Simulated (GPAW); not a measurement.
# Settings that the conductance of a Mn chain with one N atom in line needs, part 4 of 4

Aim: the cheapest settings that leave the conductance of a Mn chain with one N atom in line unchanged.

GPAW 26.7.0; GPAW LCAO, PAW setups; Landauer transmission from Green's functions with principal layers (ASE), zero bias.

So far, conductance (G₀): step 2 (the reference run) 0.527; step 14 (broadening 0.001 eV) 0.517; step 15 (broadening 0.01 eV) 0.443; step 16 (broadening 0.05 eV) 0.283; step 18 (SCF mesh 1×1×1) 0.525.

## (19) Varying the k-points along the junction cell: kz = 2 (continued)

Not self-consistent under bias; the bias window is split evenly. Current through one cell, from the zero-bias transmission against bias:

```
bias (V)  current through one cell, from the zero-bias transmission (μA)
   0.100                                                            4.32
   0.200                                                            9.94
   0.500                                                            31.3
   1.000                                                            68.5
   1.500                                                             110
   2.000                                                             151
```

Site moment by atom:

```csv
atom,site moment (μB)
Mn1,4.13
Mn2,4.13
Mn3,4.13
Mn4,4.14
Mn5,4.24
Mn6,4.05
N7,-0.03
Mn8,4.05
Mn9,4.24
Mn10,4.14
Mn11,4.13
Mn12,4.13
Mn13,4.13
```

The conductance equals that of the base run to 0.2 %.

## (20) K-points along the junction cell: kz = 6

File run.py:

```python
import json
import numpy as np
from ase import Atoms
from ase.transport.calculators import TransportCalculator
from gpaw import GPAW, FermiDirac
from gpaw.lcao.tools import get_lcao_hamiltonian
from scipy.linalg import eigh

# The junction with lead layers at both ends, along the third cell vector
device = Atoms(
    ['Mn', 'Mn', 'Mn', 'Mn', 'Mn', 'Mn', 'N', 'Mn', 'Mn', 'Mn', 'Mn', 'Mn', 'Mn'],
    positions=[
        [4.50000, 4.50000, 1.25000],
        [4.50000, 4.50000, 3.75000],
        [4.50000, 4.50000, 6.25000],
        [4.50000, 4.50000, 8.75000],
        [4.50000, 4.50000, 11.25000],
        [4.50000, 4.50000, 13.75000],
        [4.50000, 4.50000, 15.52590],
        [4.50000, 4.50000, 17.30180],
        [4.50000, 4.50000, 19.80180],
        [4.50000, 4.50000, 22.30180],
        [4.50000, 4.50000, 24.80180],
        [4.50000, 4.50000, 27.30180],
        [4.50000, 4.50000, 29.80180]],
    cell=[[9.0, 0.0, 0.0], [0.0, 9.0, 0.0], [0.0, 0.0, 31.0518]],
    pbc=True,
    magmoms=[4.0, 4.0, 4.0, 4.0, 4.0, 4.0, 0.0, 4.0, 4.0, 4.0, 4.0, 4.0, 4.0])

# One principal layer of the lead: the first 4 atoms of the device
lead = Atoms(
    ['Mn', 'Mn', 'Mn', 'Mn'],
    positions=[
        [4.50000, 4.50000, 1.25000],
        [4.50000, 4.50000, 3.75000],
        [4.50000, 4.50000, 6.25000],
        [4.50000, 4.50000, 8.75000]],
    cell=[[9.0, 0.0, 0.0], [0.0, 9.0, 0.0], [0.0, 0.0, 10.0]],
    pbc=True,
    magmoms=[4.0, 4.0, 4.0, 4.0])

settings = dict(mode='lcao', basis='szp(dzp)', xc='PBE', h=0.18,
                occupations=FermiDirac(0.1), maxiter=250,
                mixer=dict(beta=0.05, nmaxold=8, weight=100.0),
                convergence=dict(density=0.0001))
energies = np.arange(-2, 2 + 1e-9, 0.05)
eta = 0.0001
n1, n2 = 1, 1
# k and -k transmit alike, so half of the mesh across the current serves
mesh = [(i, j) for i in range(n1) for j in range(n2) if (i, j) <= (-i % n1, -j % n2)]
weights = np.array([1 if (i, j) == (-i % n1, -j % n2) else 2 for i, j in mesh]) / (n1 * n2)

# [... helper functions left out ...]
fermi_lead = ground_state(lead, (1, 1, 11), 'lead.txt')
fermi_device = ground_state(device, (1, 1, 6), 'device.txt')
# [... loop over the mesh left out, but for ...]
        # Shift the lead onto the potential of the device's first layer
        shift = ((H[:, 0, 0] - H0[:, 0, 0]) / S0[0, 0]).real.mean()
# [...]
kT = 8.617333e-5 * 300
bias = [0.1, 0.2, 0.5, 1.0, 1.5, 2.0]
# [... integrals and printing left out ...]
```

Command:

```
$ OMP_NUM_THREADS=1 OPENBLAS_NUM_THREADS=1 python run.py
```

Log:

```text
basis functions: device 201, principal layer 64
Fermi level: lead -1.8998 eV, device -2.1297 eV; lead shifted by -0.0072 eV
largest coupling past the next layer 2.49e-07 eV, largest misfit of the first layer 0.092 eV
  E-E_F (eV)   T up        T down      [channel counts left out]
    -2.000    6.6738e-01  1.2704e-01
    -1.950    5.0473e-01  1.2815e-01
    -1.900    3.6483e-01  1.2913e-01
[...]
1.950    7.4772e-01  8.9523e-01
     2.000    7.5451e-01  8.7867e-01
conductance at 300 K: 0.5268 G0 a cell; thermopower -24.5 uV/K
current from the zero-bias T(E) at 0.1 V: 4.3295 uA
current from the zero-bias T(E) at 0.2 V: 9.9776 uA
current from the zero-bias T(E) at 0.5 V: 31.346 uA
current from the zero-bias T(E) at 1.0 V: 68.325 uA
current from the zero-bias T(E) at 1.5 V: 110.11 uA
current from the zero-bias T(E) at 2.0 V: 150.32 uA
```

Elapsed: 5.3 min, on 1 thread of Arm Neoverse V1, shared host; peak memory 2 GiB.

The conductance equals that of the base run to 0.2 %.

## (21) Convergence in the k-points along the junction cell

The runs and the base run on one axis.

This step: convergence of the conductance (GPAW 26.7.0).

The conductance by k-points along the junction cell:

```
k-points along the junction cell  conductance (G₀)
                            1.00             0.525
                            2.00             0.526
                            3.00             0.527
                            6.00             0.527
```

## (22) Outcome

```yaml
conductance_at_the_base_settings: 0.527 G₀
range_over_the_periods_in_a_principal_layer_2_to_5: 0.187 to 0.527 G₀
range_over_the_grid_spacing_0p14_to_0p3_a: 0.503 to 0.532 G₀
range_over_the_broadening_1p0e_6_to_0p05_ev: 0.283 to 0.528 G₀
range_over_the_k_points_along_the_junction_cell_1_to_6: 0.525 to 0.527 G₀
```

At the base settings the conductance, averaged at 300 K, is 0.527 G₀. In the periods in a principal layer, 3 already gives the conductance within 3 % of the finest value tried; currents at finite bias may need more. In the grid spacing, 0.26 Å already gives the conductance within 3 % of the finest value tried; currents at finite bias may need more. In the broadening, 0.001 eV already gives the conductance within 3 % of the finest value tried; currents at finite bias may need more. In the k-points along the junction cell, no value tried moves the conductance by 3 %. Over the ranges tried, the periods in a principal layer moves it most, counted as a ratio. The geometry was built from estimated bond lengths and not relaxed, so the numbers describe this model structure. The moments started parallel, and no other order was tried; chains of Cr or Mn atoms, among others, may prefer antiparallel neighbours. An evenly spaced straight chain is an idealisation: free chains tend to dimerise, zigzag or, where a band edge lies near the Fermi level, turn magnetic. The currents use the zero-bias T(E) throughout, which holds only while the bias is small against the distance to the nearest feature. One magnetic start was tried; another order may lie lower. Within about eight thermal energies of the Fermi level ln T(E) bends sharply from one computed energy to the next, or the lead's channel count changes, so the thermal averages, above all the thermopower, rest on an interpolation that may be rough.

[Logs are printed without paths, hosts, clocks, repeated set-up lines and the standing remarks that a program may print on its own settings, such as how far it seeks lower states.]

[Hosts, paths, dates, database ids (printed as entryN), source tags and the programs' standing remarks are cut or masked in the printed files.]
